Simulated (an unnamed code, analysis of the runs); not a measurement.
## linear Ir chain: one bond drawn out

How fast does the current decay across a gap in a linear Ir chain?

Method: DFT PBE, plane waves, PAW; relaxation of a chain's period, in the first sound run; inputs show where later runs differ, in the unnamed code.

Most raw output is cut from this account.

## Step 1: Starting point

The cell holds 1 atom: 1 Ir. Cell: a = 7.500 Å, b = 7.500 Å, c = 2.623 Å, α = 90.0°, β = 90.0°, γ = 90.0°. Vacuum lies along a and b. The structure's axis is c.

Coordinates:

```cif
data_structure
_symmetry_space_group_name_H-M 'P 1'
_symmetry_Int_Tables_number 1
_cell_length_a 7.5000
_cell_length_b 7.5000
_cell_length_c 2.6226
_cell_angle_alpha 90.000
_cell_angle_beta 90.000
_cell_angle_gamma 90.000
_cell_volume 147.52
loop_
_atom_site_label
_atom_site_type_symbol
_atom_site_fract_x
_atom_site_fract_y
_atom_site_fract_z
_atom_site_occupancy
Ir1 Ir 0.50000 0.50000 0.00000 1
```

## Step 2: The relaxed wire

Band widths follow the bond lengths, so the chain is relaxed first. The atoms and the third cell vector are free; the box across stays fixed as vacuum. Moments are seeded so that a magnetic state can form if it lies lower. A Fermi-Dirac smearing is set since the result may be a metal. The pressure printed is a third of the stress's trace over the whole box, vacuum included; only the stress along the axis is relaxed.

The input, input.yaml:

```yaml
crystal:
  lattice:
    - [7.5, 0.0, 0.0]
    - [0.0, 7.5, 0.0]
    - [0.0, 0.0, 2.6226]
  atoms:
    - { symbol: Ir, position: [0.5, 0.5, 0.0], spin: 1.0 }
magnetization:
  spin_polarized: true
kpoints:
  mp_grid: { grid: [1, 1, 31] }
scf:
  occupations: { method: fermi_dirac, width: 0.05 }
hamiltonian:
  xc: pbe
relax:
  cell: { fix: [a, b, alpha, beta, gamma] }
  max_steps: 60
```

Started as:

```
$ dft run input.yaml --threads 4 --pin off --max-ram 8192MiB --backend cpu --events-out ev --progress --plain --runs-dir out
```

It took 7.8 s on 4 threads of AMD EPYC 7R43, shared host; peak memory 0.46 GiB; 24 s of CPU time.

Relaxation path:

| step | energy less that of the first step (eV) | largest force component (eV/Å) | pressure (GPa) | volume (Å³) |
| --- | --- | --- | --- | --- |
| 1 | 0.0000 | 0.0000 | -2.87 | 147.52 |
| 2 | -0.3650 | 0.0000 | -2.65 | 140.33 |
| 3 | -0.6503 | 0.0000 | -1.54 | 133.14 |
| 4 | -0.6983 | 0.0000 | 0.93 | 126.07 |
| 5 | -0.7198 | 0.0000 | -0.08 | 128.42 |
| 6* | -0.7181 | 0.0000 | -0.08 | 128.42 |

Relaxation steps marked * repeat the geometry before them on a plane-wave basis chosen anew for their cell, so energy and pressure can jump there.

| cell as run | before | after | change |
| --- | --- | --- | --- |
| c (Å) | 2.623 | 2.283 | -12.9 % |

The relaxed structure:

```
Ir
1.0
     7.50000    0.00000    0.00000
     0.00000    7.50000    0.00000
     0.00000    0.00000    2.28300
Ir
1
Cartesian
  3.7500 3.7500 0.0000
```

Numbers from this step:

```
energy at zero smearing    : -11931.4996 eV
total moment               : 0.6438 μB
absolute moment            : 0.6454 μB
cell length along the wire : 2.283 Å
```

Site moment by atom:

| atom | site moment (μB) |
| --- | --- |
| Ir1 | 0.457 |

The cell's length comes to 2.283 Å with an absolute moment of 0.65 μB a cell. That is -13 % against the start, more than a small adjustment.

The cell shrank by 12.9 % in its periodic edges.

## Step 3: The perfect wire

This step: DFT PBE, plane waves, PAW; channels and complex bands of a perfect chain (unnamed code).

At the relaxed period the Bloch states of the perfect chain are found at each energy: those that move forward count the open channels, and those that decay describe how a disturbance dies away inside the wire itself. An energy step of 0.035 eV is under the 0.039 eV that the program asks for its thermal average at 300 K.

input.yaml, the sections that differ from step 2:

```yaml
crystal:
  lattice:
    - [7.5, 0.0, 0.0]
    - [0.0, 7.5, 0.0]
    - [0.0, 0.0, 2.2830004063]
  atoms:
    - { symbol: Ir, position: [0.5, 0.5, 0.0], spin: 0.46 }
kpoints:
  mp_grid: { grid: [1, 1, 36] }
output:
  transmission:
    e_range: [-2, 2]
    de: 0.035
    kmesh: [1, 1]
    reduced_basis: true
    leads: [[0, 0]]
# magnetization, scf, hamiltonian: as in step 2
# relax: removed
```

The job ended after 14 s (4 threads; peak memory 0.47 GiB; 45 s of CPU time).

Numbers from this step:

- energy at zero smearing: -11931.5007 eV
- total moment: 0.6633 μB
- absolute moment: 0.6662 μB
- channels at the energy nearest the Fermi level, spin up: 4
- channels at the energy nearest the Fermi level, spin down: 6
- conductance of the lead as this run defines it: 5.000 G₀
- band gap: 0 eV

Open channels of the lead against energy, zero at the Fermi level:

| energy (eV) | spin up | spin down |
| --- | --- | --- |
| -2.00 | 4 | 3 |
| -1.90 | 4 | 4 |
| -1.79 | 6 | 4 |
| -1.69 | 6 | 4 |
| -1.58 | 6 | 4 |
| -1.48 | 6 | 4 |
| -1.37 | 6 | 4 |
| -1.23 | 6 | 6 |
| -1.12 | 6 | 6 |
| -1.02 | 6 | 6 |
| -0.92 | 6 | 6 |
| -0.81 | 6 | 6 |
| -0.70 | 6 | 6 |
| -0.60 | 6 | 6 |
| -0.49 | 6 | 6 |
| -0.39 | 6 | 6 |
| -0.28 | 4 | 6 |
| -0.18 | 4 | 6 |
| -0.07 | 4 | 6 |
| -0.01 | 4 | 6 |
| 0.07 | 4 | 6 |
| 0.17 | 4 | 6 |
| 0.28 | 4 | 4 |
| 0.38 | 4 | 4 |
| 0.48 | 4 | 4 |
| 0.59 | 4 | 4 |
| 0.69 | 3 | 4 |
| 0.80 | 3 | 4 |
| 0.91 | 3 | 4 |
| 1.01 | 3 | 4 |
| 1.11 | 3 | 4 |
| 1.22 | 3 | 3 |
| 1.36 | 3 | 3 |
| 1.47 | 3 | 3 |
| 1.57 | 3 | 3 |
| 1.68 | 3 | 3 |
| 1.78 | 3 | 3 |
| 1.89 | 3 | 3 |
| 1.99 | 1 | 3 |

Spin up; the slowest values at each energy, most degenerate partners merged, listed up to 1.5 1/Å. Table of Im kz of the slowest decaying states by energy, zero at the Fermi level:

| energy (eV) | decay 1 (Å⁻¹) | decay 2 (Å⁻¹) | decay 3 (Å⁻¹) | decay 4 (Å⁻¹) |
| --- | --- | --- | --- | --- |
| -2.0000 | 0.310 | 0.315 | 1.35 | 1.39 |
| -1.7550 | 1.33 | 1.36 | - | - |
| -1.5100 | 1.30 | 1.34 | 1.49 | - |
| -1.2650 | 1.28 | 1.31 | 1.46 | - |
| -0.9850 | 1.25 | 1.29 | 1.44 | - |
| -0.7400 | 1.22 | 1.26 | 1.41 | - |
| -0.4950 | 1.20 | 1.23 | 1.39 | - |
| -0.2500 | 0.162 | 0.162 | 1.17 | 1.21 |
| -0.0050 | 0.349 | 0.349 | 1.14 | 1.18 |
| 0.2400 | 0.454 | 0.454 | 1.12 | 1.15 |
| 0.4850 | 0.530 | 0.530 | 1.09 | 1.12 |
| 0.7650 | 0.108 | 0.597 | 0.598 | 1.06 |
| 1.0100 | 0.218 | 0.645 | 0.645 | 1.03 |
| 1.2550 | 0.283 | 0.685 | 0.685 | 0.997 |
| 1.5000 | 0.331 | 0.720 | 0.720 | 0.966 |
| 1.7450 | 0.369 | 0.750 | 0.750 | 0.935 |

Spin down; the slowest values at each energy, most degenerate partners merged, listed up to 1.5 1/Å. The Im kz of the slowest decaying states by energy, zero at the Fermi level:

| energy (eV) | decay 1 (Å⁻¹) | decay 2 (Å⁻¹) | decay 3 (Å⁻¹) | decay 4 (Å⁻¹) |
| --- | --- | --- | --- | --- |
| -2.000 | 0.120 | 0.593 | 0.597 | 1.36 |
| -1.790 | 0.499 | 0.504 | 1.34 | 1.37 |
| -1.615 | 0.400 | 0.406 | 1.32 | 1.35 |
| -1.405 | 0.220 | 0.230 | 1.30 | 1.33 |
| -1.195 | 1.28 | 1.31 | 1.46 | - |
| -0.985 | 1.26 | 1.29 | 1.44 | - |
| -0.810 | 1.24 | 1.27 | 1.43 | - |
| -0.600 | 1.22 | 1.25 | 1.41 | - |
| -0.390 | 1.20 | 1.23 | 1.39 | - |
| -0.215 | 1.18 | 1.21 | 1.37 | - |
| -0.005 | 1.15 | 1.18 | 1.35 | - |
| 0.205 | 1.13 | 1.16 | 1.33 | - |
| 0.415 | 0.240 | 0.241 | 1.11 | 1.14 |
| 0.590 | 0.348 | 0.348 | 1.09 | 1.11 |
| 0.800 | 0.436 | 0.436 | 1.06 | 1.09 |
| 1.010 | 0.503 | 0.503 | 1.04 | 1.06 |
| 1.185 | 0.0648 | 0.548 | 0.548 | 1.01 |
| 1.395 | 0.185 | 0.594 | 0.594 | 0.989 |
| 1.605 | 0.248 | 0.633 | 0.633 | 0.962 |
| 1.815 | 0.295 | 0.667 | 0.667 | 0.935 |

By hand: the program gives 6.8872 × 10^14 S/m² over the cell's cross-section of 56.25 Å² = 5.625 × 10^-19 m², so one cell conducts 3.874 × 10^-4 S. Divided by G0 = 2e²/h = 7.748 × 10^-5 S this is 5.00 G0, a resistance of 2.58 kΩ.

At the computed energy nearest the Fermi level there are 4 spin-up and 6 spin-down channels, and the thermal average gives 5.00 G₀.

## Step 4: Transmission between the leads, stretch of the bond -0.2 Å, k-mesh 1×1×5

This step: DFT PBE, plane waves, PAW; transmission of a junction in a chain (unnamed code).

System of this step: linear Ir chain. The cell holds 12 atoms: 12 Ir. Its edges and angles: a = 7.500 Å, b = 7.500 Å, c = 27.196 Å, α = 90.0°, β = 90.0°, γ = 90.0°. Vacuum lies along a and b. The structure's axis is c.

The cell is now read as a scatterer between two semi-infinite leads, named by two sites one period apart. The scattering states in its self-consistent potential are matched to the leads' states at each energy. One point across is taken, as for a wire in vacuum.

The input, input.yaml:

```yaml
crystal:
  lattice:
    - [7.5, 0.0, 0.0]
    - [0.0, 7.5, 0.0]
    - [0.0, 0.0, 27.196004876]
  atoms:
    - { symbol: Ir, position: [0.5, 0.5, 0.0], spin: 0.46 }
    - { symbol: Ir, position: [0.5, 0.5, 0.083946168], spin: 0.46 }
    - { symbol: Ir, position: [0.5, 0.5, 0.167892337], spin: 0.46 }
    - { symbol: Ir, position: [0.5, 0.5, 0.251838505], spin: 0.46 }
    - { symbol: Ir, position: [0.5, 0.5, 0.335784674], spin: 0.46 }
    - { symbol: Ir, position: [0.5, 0.5, 0.419730842], spin: 0.46 }
    - { symbol: Ir, position: [0.5, 0.5, 0.496322989], spin: 0.46 }
    - { symbol: Ir, position: [0.5, 0.5, 0.580269158], spin: 0.46 }
    - { symbol: Ir, position: [0.5, 0.5, 0.664215326], spin: 0.46 }
    - { symbol: Ir, position: [0.5, 0.5, 0.748161495], spin: 0.46 }
    - { symbol: Ir, position: [0.5, 0.5, 0.832107663], spin: 0.46 }
    - { symbol: Ir, position: [0.5, 0.5, 0.916053832], spin: 0.46 }
magnetization:
  spin_polarized: true
kpoints:
  mp_grid: { grid: [1, 1, 5] }
scf:
  occupations: { method: fermi_dirac, width: 0.05 }
hamiltonian:
  xc: pbe
output:
  transmission:
    e_range: [-2, 2]
    de: 0.035
    kmesh: [1, 1]
    reduced_basis: true
    leads: [[11, 0]]
  dos: { projected: true, e_range: [-4, 3] }
  write_potential: true
  write_density: true
  volumetric_format: npy
```

The job ended after 98 s (4 threads; peak memory 3.6 GiB).

Numbers from this step:

```
energy at zero smearing                                       : -143177.5545 eV
total moment                                                  : 7.738 μB
absolute moment                                               : 7.797 μB
transmission at the energy nearest the Fermi level, spin up   : 3.566
transmission at the energy nearest the Fermi level, spin down : 5.704
step of the lead's Hamiltonian                                : 70.5 meV
conductance of the junction                                   : 4.644 G₀
```

The transmission by energy, zero at the Fermi level:

| energy (eV) | spin up | spin down |
| --- | --- | --- |
| -2.000 | 3.52 | 2.78 |
| -1.790 | 3.64 | 3.15 |
| -1.685 | 5.45 | 3.25 |
| -1.615 | 4.78 | 3.32 |
| -1.405 | 4.61 | 3.55 |
| -1.195 | 5.52 | 4.03 |
| -0.985 | 5.54 | 4.92 |
| -0.810 | 5.79 | 5.38 |
| -0.775 | 5.79 | 5.42 |
| -0.600 | 4.83 | 5.64 |
| -0.390 | 5.79 | 5.77 |
| -0.215 | 3.72 | 5.83 |
| -0.005 | 3.57 | 5.70 |
| 0.170 | 3.47 | 5.91 |
| 0.205 | 3.47 | 5.88 |
| 0.415 | 3.54 | 3.95 |
| 0.590 | 3.61 | 3.94 |
| 0.800 | 2.81 | 3.87 |
| 1.010 | 2.83 | 3.63 |
| 1.185 | 2.83 | 3.29 |
| 1.395 | 2.81 | 2.83 |
| 1.605 | 2.71 | 2.79 |
| 1.815 | 2.36 | 2.76 |

Open channels of the lead against energy, zero at the Fermi level:

| energy (eV) | spin up | spin down |
| --- | --- | --- |
| -2.000 | 4 | 3 |
| -1.895 | 4 | 4 |
| -1.790 | 6 | 4 |
| -1.685 | 6 | 4 |
| -1.615 | 6 | 4 |
| -1.510 | 6 | 4 |
| -1.405 | 6 | 4 |
| -1.300 | 6 | 4 |
| -1.195 | 6 | 6 |
| -1.090 | 6 | 6 |
| -0.985 | 6 | 6 |
| -0.915 | 6 | 6 |
| -0.810 | 6 | 6 |
| -0.705 | 6 | 6 |
| -0.600 | 6 | 6 |
| -0.495 | 6 | 6 |
| -0.390 | 6 | 6 |
| -0.285 | 4 | 6 |
| -0.215 | 4 | 6 |
| -0.110 | 4 | 6 |
| -0.005 | 4 | 6 |
| 0.100 | 4 | 6 |
| 0.205 | 4 | 6 |
| 0.310 | 4 | 4 |
| 0.415 | 4 | 4 |
| 0.485 | 4 | 4 |
| 0.590 | 4 | 4 |
| 0.695 | 3 | 4 |
| 0.800 | 3 | 4 |
| 0.905 | 3 | 4 |
| 1.010 | 3 | 4 |
| 1.115 | 3 | 4 |
| 1.185 | 3 | 4 |
| 1.290 | 3 | 3 |
| 1.395 | 3 | 3 |
| 1.500 | 3 | 3 |
| 1.605 | 3 | 3 |
| 1.710 | 3 | 3 |
| 1.815 | 3 | 3 |
| 1.885 | 3 | 3 |

Projected DOS an atom over height of the atomic layer and energy from the Fermi level. Layers: Ir Ir Ir Ir Ir Ir Ir Ir Ir Ir Ir Ir (hydrogen named only where alone); broadened by a Gaussian of 0.15 eV, since few k-points sample the long cell.

Ten even steps from '0' (0.35 states/eV) to '9' (3.47 states/eV), each cell a mean:
```
100011000111
111111111111
121111112111
332222223322
444333344444
556544565555
666655666666
887777778877
877855877877
878944987888
999933999999
987755778977
779788797788
566577566577
232477423233
121333312111
010211201011
100100100100
201200210200
101200210111
012100121022
134100143122
```
Columns: height of the atomic layer (Å) from 2.28 to 27.2; rows upwards: energy from the Fermi level (eV) from -3.98 to 1.47.

Site moment by atom:

| atom | site moment (μB) |
| --- | --- |
| Ir1 | 0.548 |
| Ir2 | 0.391 |
| Ir3 | 0.409 |
| Ir4 | 0.576 |
| Ir5 | 0.551 |
| Ir6 | 0.293 |
| Ir7 | 0.293 |
| Ir8 | 0.551 |
| Ir9 | 0.576 |
| Ir10 | 0.409 |
| Ir11 | 0.391 |
| Ir12 | 0.548 |

By hand: the program gives 6.3971 × 10^14 S/m² over the cell's cross-section of 56.25 Å² = 5.625 × 10^-19 m², so one cell conducts 3.598 × 10^-4 S. Divided by G0 = 2e²/h = 7.748 × 10^-5 S this is 4.64 G0, a resistance of 2.78 kΩ.

The conductance is 4.64 G₀, with 4 spin-up and 6 spin-down channels open in the lead. The lead's Hamiltonian steps by 70.5 meV, which the program calls too much for a lead.

## Step 5: The open system, stretch of the bond 0.3 Å, k-mesh 1×1×5

The bond is now opened by 0.3 Å, the other bonds kept.

The cell differs from the one that the last finished run ended in (c 27.196 → 27.696 Å).

input.yaml, the sections that differ from step 4:

```yaml
crystal:
  lattice:
    - [7.5, 0.0, 0.0]
    - [0.0, 7.5, 0.0]
    - [0.0, 0.0, 27.696004876]
  atoms:
    - { symbol: Ir, position: [0.5, 0.5, 0.0], spin: 0.46 }
    - { symbol: Ir, position: [0.5, 0.5, 0.082430676], spin: 0.46 }
    - { symbol: Ir, position: [0.5, 0.5, 0.164861352], spin: 0.46 }
    - { symbol: Ir, position: [0.5, 0.5, 0.247292028], spin: 0.46 }
    - { symbol: Ir, position: [0.5, 0.5, 0.329722704], spin: 0.46 }
    - { symbol: Ir, position: [0.5, 0.5, 0.41215338], spin: 0.46 }
    - { symbol: Ir, position: [0.5, 0.5, 0.505415944], spin: 0.46 }
    - { symbol: Ir, position: [0.5, 0.5, 0.58784662], spin: 0.46 }
    - { symbol: Ir, position: [0.5, 0.5, 0.670277296], spin: 0.46 }
    - { symbol: Ir, position: [0.5, 0.5, 0.752707972], spin: 0.46 }
    - { symbol: Ir, position: [0.5, 0.5, 0.835138648], spin: 0.46 }
    - { symbol: Ir, position: [0.5, 0.5, 0.917569324], spin: 0.46 }
# magnetization, kpoints, scf, hamiltonian, output: as in step 4
```

Run time: 83 s. Hardware: 4 threads; peak memory 3.7 GiB.

Numbers from this step:

* energy at zero smearing: -143177.6136 eV
* total moment: 8.415 μB
* absolute moment: 8.501 μB
* transmission at the energy nearest the Fermi level, spin up: 3.087
* transmission at the energy nearest the Fermi level, spin down: 5.528
* step of the lead's Hamiltonian: 93 meV
* conductance of the junction: 4.298 G₀

Table of transmission by energy, zero at the Fermi level:

| energy (eV) | spin up | spin down |
| --- | --- | --- |
| -2.000 | 2.88 | 2.20 |
| -1.790 | 3.00 | 2.47 |
| -1.615 | 4.96 | 2.58 |
| -1.405 | 3.63 | 2.74 |
| -1.195 | 4.63 | 3.21 |
| -0.985 | 4.86 | 3.30 |
| -0.810 | 5.51 | 3.68 |
| -0.600 | 3.91 | 4.02 |
| -0.390 | 4.77 | 4.53 |
| -0.215 | 3.33 | 4.85 |
| -0.005 | 3.09 | 5.53 |
| 0.135 | 3.01 | 5.63 |
| 0.205 | 3.01 | 5.28 |
| 0.415 | 3.12 | 3.81 |
| 0.590 | 2.80 | 3.81 |
| 0.800 | 2.60 | 3.63 |
| 1.010 | 2.63 | 3.30 |
| 1.185 | 2.62 | 2.70 |
| 1.395 | 2.55 | 2.64 |
| 1.605 | 2.35 | 2.60 |
| 1.815 | 1.92 | 2.60 |

Projected DOS an atom over height of the atomic layer and energy from the Fermi level. Layers: Ir Ir Ir Ir Ir Ir Ir Ir Ir Ir Ir Ir (hydrogen named only where alone); broadened by a Gaussian of 0.15 eV, since few k-points sample the long cell.

Values in states/eV, 22 rows by 12 columns, each cell a mean:
```
0.45 0.61 0.76 0.82 0.76 0.59 0.59 0.76 0.82 0.76 0.61 0.45
0.74 0.85 0.97 0.99 0.91 0.79 0.79 0.91 0.99 0.97 0.85 0.74
0.92 0.81 0.82 0.90 0.96 0.93 0.93 0.96 0.90 0.82 0.81 0.92
1.40 1.10 1.00 1.20 1.34 1.23 1.23 1.34 1.20 1.00 1.10 1.40
1.79 1.72 1.67 1.75 1.90 1.91 1.91 1.90 1.75 1.67 1.72 1.79
2.08 2.21 2.10 1.89 2.27 2.76 2.76 2.27 1.89 2.10 2.21 2.08
2.28 2.28 2.36 2.04 2.10 2.87 2.87 2.10 2.04 2.36 2.28 2.28
3.11 2.78 2.76 3.50 2.54 3.21 3.21 2.54 3.50 2.76 2.78 3.11
2.92 2.60 2.90 2.93 2.56 3.69 3.69 2.56 2.93 2.90 2.60 2.92
2.90 2.74 3.31 2.41 2.91 3.86 3.86 2.91 2.41 3.31 2.74 2.90
3.40 3.11 3.19 3.51 3.22 3.34 3.34 3.22 3.51 3.19 3.11 3.40
3.05 2.78 2.91 2.99 2.80 2.85 2.85 2.80 2.99 2.91 2.78 3.05
2.54 3.15 2.48 2.82 3.24 2.86 2.86 3.24 2.82 2.48 3.15 2.54
2.19 2.80 2.32 2.44 2.27 1.95 1.95 2.27 2.44 2.32 2.80 2.19
1.28 1.52 1.28 1.50 1.08 1.27 1.27 1.08 1.50 1.28 1.52 1.28
0.84 1.03 0.78 1.09 0.57 1.07 1.07 0.57 1.09 0.78 1.03 0.84
0.68 0.59 0.72 0.68 0.51 0.92 0.92 0.51 0.68 0.72 0.59 0.68
0.83 0.40 1.08 0.47 0.70 0.98 0.98 0.70 0.47 1.08 0.40 0.83
0.77 0.67 0.99 0.45 0.81 1.00 1.00 0.81 0.45 0.99 0.67 0.77
0.56 1.15 0.69 0.41 1.06 0.89 0.89 1.06 0.41 0.69 1.15 0.56
0.85 1.01 0.53 0.65 1.41 0.80 0.80 1.41 0.65 0.53 1.01 0.85
1.33 0.65 0.54 1.09 1.64 0.79 0.79 1.64 1.09 0.54 0.65 1.33
```
Columns: height of the atomic layer (Å) from 0 to 25.4 (not evenly spaced); rows upwards: energy from the Fermi level (eV) from -3.98 to 1.47.

Site moment by atom:

| atom | site moment (μB) |
| --- | --- |
| Ir1 | 0.377 |
| Ir2 | 0.593 |
| Ir3 | 0.544 |
| Ir4 | 0.331 |
| Ir5 | 0.451 |
| Ir6 | 0.699 |
| Ir7 | 0.699 |
| Ir8 | 0.451 |
| Ir9 | 0.331 |
| Ir10 | 0.544 |
| Ir11 | 0.593 |
| Ir12 | 0.377 |

The conductance is 4.30 G₀, with 4 spin-up and 6 spin-down channels open in the lead. The conductance is 0.93 times that of the last run that gave one. The lead's Hamiltonian steps by 93.0 meV, which the program calls too much for a lead.

## Step 6: Landauer integrals

This step: Landauer integrals over the computed T(E), interpolated linearly between its energies (analysis of the runs above).

Conductance and thermopower are moments of T(E) over the thermal window; sliding the window along E stands for a gate that leaves T(E) rigid.

This step gave:

```
conductance at 300 K, interpolated from T(E) : 4.297 G₀
thermopower at 300 K                         : -0.01617 μV/K
Lorenz number over L0                        : 0.9943
spin polarisation of the transmission        : -28.38 %
```

T(E) held rigid; rough near sharp steps of T(E). Conductance at 300 K against shift of the leads' level:

| shift of the leads' level (eV) | conductance at 300 K (G₀) |
| --- | --- |
| -1.65 | 3.52 |
| -1.55 | 3.38 |
| -1.45 | 3.17 |
| -1.40 | 3.23 |
| -1.30 | 3.53 |
| -1.20 | 3.86 |
| -1.10 | 3.92 |
| -1.05 | 3.96 |
| -0.95 | 4.22 |
| -0.85 | 4.51 |
| -0.75 | 4.49 |
| -0.65 | 4.11 |
| -0.60 | 4.01 |
| -0.50 | 4.11 |
| -0.40 | 4.39 |
| -0.30 | 4.12 |
| -0.20 | 4.12 |
| -0.15 | 4.18 |
| -0.05 | 4.29 |
| 0.05 | 4.29 |
| 0.15 | 4.25 |
| 0.20 | 4.12 |
| 0.30 | 3.54 |
| 0.40 | 3.46 |
| 0.50 | 3.43 |
| 0.60 | 3.30 |
| 0.65 | 3.23 |
| 0.75 | 3.15 |
| 0.85 | 3.08 |
| 0.95 | 3.00 |
| 1.05 | 2.96 |
| 1.10 | 2.92 |
| 1.20 | 2.68 |
| 1.30 | 2.63 |
| 1.40 | 2.59 |
| 1.45 | 2.57 |
| 1.55 | 2.51 |
| 1.65 | 2.44 |

T(E) held rigid; rough near sharp steps of T(E). Thermopower at 300 K against shift of the leads' level:

| shift of the leads' level (eV) | thermopower at 300 K (μV/K) |
| --- | --- |
| -1.65 | -8.64 |
| -1.55 | 8.03 |
| -1.40 | -4.15 |
| -1.30 | -7.80 |
| -1.20 | -3.27 |
| -1.10 | -1.08 |
| -0.95 | -5.58 |
| -0.85 | -2.75 |
| -0.75 | 4.09 |
| -0.65 | 5.13 |
| -0.50 | -4.56 |
| -0.40 | 0.458 |
| -0.30 | 2.70 |
| -0.15 | -2.18 |
| -0.05 | -0.919 |
| 0.05 | 0.138 |
| 0.15 | 2.88 |
| 0.30 | 7.72 |
| 0.40 | 0.0328 |
| 0.50 | 1.84 |
| 0.65 | 2.55 |
| 0.75 | 1.64 |
| 0.85 | 1.79 |
| 0.95 | 1.46 |
| 1.10 | 4.46 |
| 1.20 | 3.39 |
| 1.30 | 1.08 |
| 1.40 | 1.24 |
| 1.55 | 1.87 |
| 1.65 | 2.55 |

The two levels move by half the bias each and T(E) is held rigid. The current from the zero-bias T(E) by bias:

| bias (V) | current from the zero-bias T(E) (μA) |
| --- | --- |
| 0.000 | 0 |
| 0.100 | 33.3 |
| 0.200 | 66.4 |
| 0.300 | 99.3 |
| 0.400 | 132 |
| 0.500 | 163 |
| 0.600 | 193 |
| 0.700 | 223 |
| 0.800 | 253 |
| 0.900 | 283 |
| 1.000 | 313 |
| 1.100 | 342 |
| 1.200 | 370 |
| 1.300 | 399 |
| 1.400 | 427 |
| 1.500 | 457 |
| 1.600 | 486 |
| 1.700 | 516 |
| 1.800 | 545 |
| 1.900 | 573 |
| 2.000 | 601 |

By hand, Mott's formula: S = −(π²k²T/3e) d ln T/dE, and π²k²T/3e = 7.33 μV/K × eV at 300 K. The computed T is 8.58 at -0.075 eV and 8.57 at +0.065 eV (both spins added), so d ln T/dE ≈ -0.0144 per eV and S ≈ 0.106 μV/K, against -0.0162 from the integrals.

The thermopower is -0.0162 μV/K. The Lorenz ratio is 0.99, where the Wiedemann-Franz law gives 1. Moving the level by up to 0.1 eV either way gives -2.0 to 0.64 μV/K.

(Part 1 of 3 ends here.)

[Logs are printed without paths, hosts, clocks, repeated set-up lines and the standing remarks that a program may print on its own settings, such as how far it seeks lower states.]

[Hosts, paths, dates, database ids (printed as entryN), source tags and the programs' standing remarks are cut or masked in the printed files.]
